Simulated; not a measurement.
Records of electronic-structure calculations.

```
! title: Lattice dynamics of SbAs (model cell, started as wurtzite)
! method: DFT PBEsol, scalar-relativistic, plane waves, PAW
! program: unnamed code
! settings of one run: cutoff 420 eV, 12×12×6 k-mesh, 2×2×2 q-mesh, Methfessel-Paxton occupations, smearing width 0.2 eV
! cost: 4 runs, 24 min in all on 4 threads of Arm Neoverse V1, shared host (the runs of this entry)
! notes: The structure was built from a prototype and need not be the compound’s stable phase. The program’s warnings: phonon interpolation lacks quadrupole term and vibrations at or below zero. Where the functional closes the gap at Γ, the partly filled states at that one point of a Γ-centred mesh soften the zone-centre modes by up to a few per cent. With no gap, or one that is small against the smearing, the frequencies hang on the k mesh and the smearing, most of all near Kohn anomalies. A semilocal functional can close a gap that the real compound would have, so the metallic treatment may be an artefact of the level. [rest of the remark cut]
! space group after relaxation (within 0.01 Å): P6_3mc
! volume per atom: 30.8 Å³
! electronic character: no gap on this mesh
! highest optical mode at the zone centre (no LO-TO term): 195 cm⁻¹
! lowest optical zone-centre mode: 22.6 cm⁻¹
! lowest mode on the q mesh (acoustic modes at Γ apart): -23.7 cm⁻¹
! highest frequency on the path or at a solved wavevector: 195 cm⁻¹
! imaginary modes on the 2×2×2 q mesh: yes
CELL_PARAMETERS angstrom
4.86399 0.00000 0.00000
-2.43199 4.21234 0.00000
0.00000 0.00000 6.01037
ATOMIC_POSITIONS crystal
Sb 0.33333 0.66667 0.96482
Sb 0.66667 0.33333 0.46482
As 0.33333 0.66667 0.41018
As 0.66667 0.33333 0.91018
```

[Logs are printed without paths, hosts, clocks, repeated set-up lines and the standing remarks that a program may print on its own settings, such as how far it seeks lower states.]

[Hosts, paths, dates, database ids (printed as entryN), source tags and the programs' standing remarks are cut or masked in the printed files.]
